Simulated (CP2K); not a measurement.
# Near-edge X-ray absorption of isoxazole by TDDFT, part 3 of 3

Where do the core excitations of isoxazole lie (C K and N K edges), and which settings decide that?

CP2K 2026.2; core excitations of isoxazole by linear-response TDDFT with core-valence separation.

So far. Step 6 (GW2X correction, N K edge): Against PBEh(45%) in aug-cc-pVDZ, the leading line moves by +5.01 eV, to 401.21 eV. Step 8 (Another functional, N K edge): Against PBEh(45%) in aug-cc-pVDZ, the leading line moves by -6.58 eV, to 389.62 eV; the strength of N4's goes from 0.0503 to 0.0405. The next line of N4 over the strength cut lies 2.49 eV higher, against 2.16.

## (9) Another basis, C K edge

Level of this step: core excitations by linear-response TDDFT with core-valence separation, all-electron GAPW, PBEh(45%) (CP2K).

Changed: basis from aug-cc-pVDZ to pc-1.

File run.inp:

```
&GLOBAL
  PROJECT mol
  RUN_TYPE ENERGY
  PRINT_LEVEL LOW
  PREFERRED_DIAG_LIBRARY SCALAPACK
&END GLOBAL
&FORCE_EVAL
  &DFT
    BASIS_SET_FILE_NAME EMSL_BASIS_SETS
    POTENTIAL_FILE_NAME POTENTIAL
    AUTO_BASIS RI_XAS MEDIUM
    CHARGE 0
    &MGRID
      CUTOFF 300
      REL_CUTOFF 50
      NGRIDS 5
    &END MGRID
    &QS
      METHOD GAPW
    &END QS
    &POISSON
      PERIODIC NONE
      PSOLVER WAVELET
    &END POISSON
    &SCF
      SCF_GUESS ATOMIC
      EPS_SCF 1.0E-07
      MAX_SCF 60
    &END SCF
    &XC
      &XC_FUNCTIONAL
        &HYB_GGA_XC_PBEH
          _BETA 0.45
        &END HYB_GGA_XC_PBEH
      &END XC_FUNCTIONAL
      &HF
        FRACTION 0.45
        &MEMORY
          MAX_MEMORY 3000
        &END MEMORY
      &END HF
    &END XC
    &XAS_TDP
      &DONOR_STATES
        DEFINE_EXCITED BY_INDEX
        ATOM_LIST 1 2 5
        STATE_TYPES 1s 1s 1s
        N_SEARCH 5
        LOCALIZE
      &END DONOR_STATES
      TAMM_DANCOFF T
      N_EXCITED 30
      GRID C 150 200
      &KERNEL
        RI_REGION 3
        &XC_FUNCTIONAL
          &HYB_GGA_XC_PBEH
            _BETA 0.45
          &END HYB_GGA_XC_PBEH
        &END XC_FUNCTIONAL
        &EXACT_EXCHANGE
          FRACTION 0.45
        &END EXACT_EXCHANGE
      &END KERNEL
    &END XAS_TDP
    &LOCALIZE
    &END LOCALIZE
  &END DFT
  &SUBSYS
    &CELL
      ABC 13 13 13
      PERIODIC NONE
    &END CELL
    &TOPOLOGY
      &CENTER_COORDINATES
      &END CENTER_COORDINATES
    &END TOPOLOGY
    &COORD
      C     0.086438    0.710866   -0.321140
      C    -1.087220    0.117103    0.039659
      O    -0.853639   -1.111515    0.560975
      N     0.541649   -1.354293    0.549940
      C     1.066676   -0.261486    0.025378
      H     0.228974    1.689474   -0.762009
      H    -2.128914    0.417211   -0.003013
      H     2.146036   -0.207360   -0.089791
    &END COORD
    &KIND C
      BASIS_SET pc-1
      POTENTIAL ALL
    &END KIND
    &KIND O
      BASIS_SET pc-1
      POTENTIAL ALL
    &END KIND
    &KIND N
      BASIS_SET pc-1
      POTENTIAL ALL
    &END KIND
    &KIND H
      BASIS_SET pc-1
      POTENTIAL ALL
    &END KIND
  &END SUBSYS
&END FORCE_EVAL
```

Run with:

```sh
$ OMP_NUM_THREADS=2 cp2k.psmp -i run.inp -o run.out
```

Numbers of over 12 decimals in the logs are rounded to 6 here.

Output:

```text
 [... SCF ...]
 Total energy:                                              -245.704112
 [...]
  # Start of calculations for donor state of type 1s for atom   2 of kind C
    The following localized MO(s) have been associated with the donor state(s)
    based on the overlap with the components of a minimal STO basis:
                                             Spin   MO index     overlap(sum)
                                                1          3          0.99900
[...]
Mulliken population analysis retricted to the associated MO(s) yields:
                                                  Spin  MO index     charge
                                                     1         5      0.998
    Calculations done:
    First singlet XAS excitation energy (eV):                281.723915
  !===========================================================================!
  !     End of TDDFPT driven X-rays absorption spectroscopy calculations      !
  !===========================================================================!
 ENERGY| Total FORCE_EVAL ( QS ) energy [hartree]           -245.704112
```

Run time: 44 s. Hardware: 2 threads of Arm Neoverse V1, shared host; peak memory 1.2 GiB; 69 s of CPU time.

Against PBEh(45%) in aug-cc-pVDZ, the leading lines move by -0.34 eV (C1, to 281.72), -0.36 eV (C2, to 282.07) and -0.35 eV (C5, to 281.61); the strength of C1's goes from 0.0375 to 0.0407. The next line of C1 over the strength cut lies 1.83 eV higher, against 1.75.

```
                     atom  energy (eV)  states  strength, one atom
 C1 (bonded to 2 C and H)       281.72       1              0.0407
                                283.55       1              0.0158
                                284.85       1              0.0214
                                286.55       1              0.0066
C2 (bonded to C, O and H)       282.07       1              0.0619
                                286.42       1              0.0305
                                286.61       1              0.0030
                                287.15       1              0.0230
C5 (bonded to C, N and H)       281.61       1              0.0563
                                284.88       1              0.0093
                                285.63       1              0.0217
                                286.87       1              0.0073
```

## (10) Another basis, N K edge

Changed: basis from aug-cc-pVDZ to 6-311G**.

File run.inp:

```
&GLOBAL
  PROJECT mol
  RUN_TYPE ENERGY
  PRINT_LEVEL LOW
  PREFERRED_DIAG_LIBRARY SCALAPACK
&END GLOBAL
&FORCE_EVAL
  &DFT
    BASIS_SET_FILE_NAME EMSL_BASIS_SETS
    POTENTIAL_FILE_NAME POTENTIAL
    AUTO_BASIS RI_XAS MEDIUM
    CHARGE 0
    &MGRID
      CUTOFF 300
      REL_CUTOFF 50
      NGRIDS 5
    &END MGRID
    &QS
      METHOD GAPW
    &END QS
    &POISSON
      PERIODIC NONE
      PSOLVER WAVELET
    &END POISSON
    &SCF
      SCF_GUESS ATOMIC
      EPS_SCF 1.0E-07
      MAX_SCF 60
    &END SCF
    &XC
      &XC_FUNCTIONAL
        &HYB_GGA_XC_PBEH
          _BETA 0.45
        &END HYB_GGA_XC_PBEH
      &END XC_FUNCTIONAL
      &HF
        FRACTION 0.45
        &MEMORY
          MAX_MEMORY 3000
        &END MEMORY
      &END HF
    &END XC
    &XAS_TDP
      &DONOR_STATES
        DEFINE_EXCITED BY_INDEX
        ATOM_LIST 4
        STATE_TYPES 1s
        N_SEARCH 5
        LOCALIZE
      &END DONOR_STATES
      TAMM_DANCOFF T
      N_EXCITED 30
      GRID N 150 200
      &KERNEL
        RI_REGION 3
        &XC_FUNCTIONAL
          &HYB_GGA_XC_PBEH
            _BETA 0.45
          &END HYB_GGA_XC_PBEH
        &END XC_FUNCTIONAL
        &EXACT_EXCHANGE
          FRACTION 0.45
        &END EXACT_EXCHANGE
      &END KERNEL
    &END XAS_TDP
    &LOCALIZE
    &END LOCALIZE
  &END DFT
  &SUBSYS
    &CELL
      ABC 13 13 13
      PERIODIC NONE
    &END CELL
    &TOPOLOGY
      &CENTER_COORDINATES
      &END CENTER_COORDINATES
    &END TOPOLOGY
    &COORD
      C     0.086438    0.710866   -0.321140
      C    -1.087220    0.117103    0.039659
      O    -0.853639   -1.111515    0.560975
      N     0.541649   -1.354293    0.549940
      C     1.066676   -0.261486    0.025378
      H     0.228974    1.689474   -0.762009
      H    -2.128914    0.417211   -0.003013
      H     2.146036   -0.207360   -0.089791
    &END COORD
    &KIND C
      BASIS_SET 6-311G**
      POTENTIAL ALL
    &END KIND
    &KIND O
      BASIS_SET 6-311G**
      POTENTIAL ALL
    &END KIND
    &KIND N
      BASIS_SET 6-311G**
      POTENTIAL ALL
    &END KIND
    &KIND H
      BASIS_SET 6-311G**
      POTENTIAL ALL
    &END KIND
  &END SUBSYS
&END FORCE_EVAL
```

Output:

```text
 [... SCF ...]
 Total energy:                                              -245.817092
 [...]
  # Start of calculations for donor state of type 1s for atom   4 of kind N
    The following localized MO(s) have been associated with the donor state(s)
    based on the overlap with the components of a minimal STO basis:
                                             Spin   MO index     overlap(sum)
                                                1          2          0.99889
    The next best overlap for spin 1 is 0.00000 for MO with index    1
    Mulliken population analysis retricted to the associated MO(s) yields:
                                                  Spin  MO index     charge
                                                     1         2      0.999
    Calculations done:
    First singlet XAS excitation energy (eV):                395.735564
  !===========================================================================!
  !     End of TDDFPT driven X-rays absorption spectroscopy calculations      !
  !===========================================================================!
 ENERGY| Total FORCE_EVAL ( QS ) energy [hartree]           -245.817092
```

Wall time 41 s (2 threads); peak memory 1.2 GiB; 64 s of CPU time.

Against PBEh(45%) in aug-cc-pVDZ, the leading line moves by -0.46 eV, to 395.74 eV; the strength of N4's goes from 0.0503 to 0.0527.

```
                  atom  energy (eV)  states  strength, one atom
N4 (bonded to C and O)       395.74       1              0.0527
                             397.92       1              0.0721
                             400.64       1              0.0020
                             402.60       1              0.0064
```

## (11) The C K edge level by level

```
           level  exact exchange (%)  C1 (eV)  C2 (eV)  C5 (eV)
             PBE                   0  270.09*   269.74   268.84
       PBEh(45%)                  45   282.06   282.43   281.96
PBEh(45%) + GW2X                  45   288.10   288.38   288.11
```

Leading lines; a star marks one with a weaker line over the strength cut below it.

## (12) The N K edge level by level

```
           level  exact exchange (%)  N4 (eV)
            PBE0                  25   389.62
       PBEh(45%)                  45   396.20
PBEh(45%) + GW2X                  45   401.21
```

Leading lines.

## (13) Summary of results

| Property | Result |
| --- | --- |
| C 1s ionisation energy, PBEh(45%) + GW2X | C1 292.54, C2 294.13 and C5 293.45 eV |
| N 1s ionisation energy, PBEh(45%) + GW2X | N4 407.16 eV |
| C K edge, leading lines, PBEh(45%) + GW2X | C1 288.10 eV, C2 288.38 eV and C5 288.11 eV |
| N K edge, leading lines, PBEh(45%) + GW2X | N4 401.21 eV |

In words: At PBEh(45%) + GW2X the leading lines run from C1 (bonded to 2 C and H) to C2 (bonded to C, O and H) over 0.28 eV. At the N K edge the leading line of N4 moves from 389.6 eV (PBE0) to 396.2 eV (PBEh(45%)); with GW2X it lies at 401.2 eV (PBEh(45%)). Lines are vertical, at one geometry, with no vibrational structure. GW2X ionisation energies and lines can be off by 1 to 2 eV either way, and a good line position may hide errors that cancel. These values hold no scalar relativity, about 0.1 eV for C 1s. Rydberg lines, and the discretised continuum above threshold, depend on the basis and the box.

[Banner, clock and machine lines of the logs are left out without a mark of their own.]

[Logs are printed without paths, hosts, clocks, repeated set-up lines and the standing remarks that a program may print on its own settings, such as how far it seeks lower states.]

[Hosts, paths, dates, database ids (printed as entryN), source tags and the programs' standing remarks are cut or masked in the printed files.]
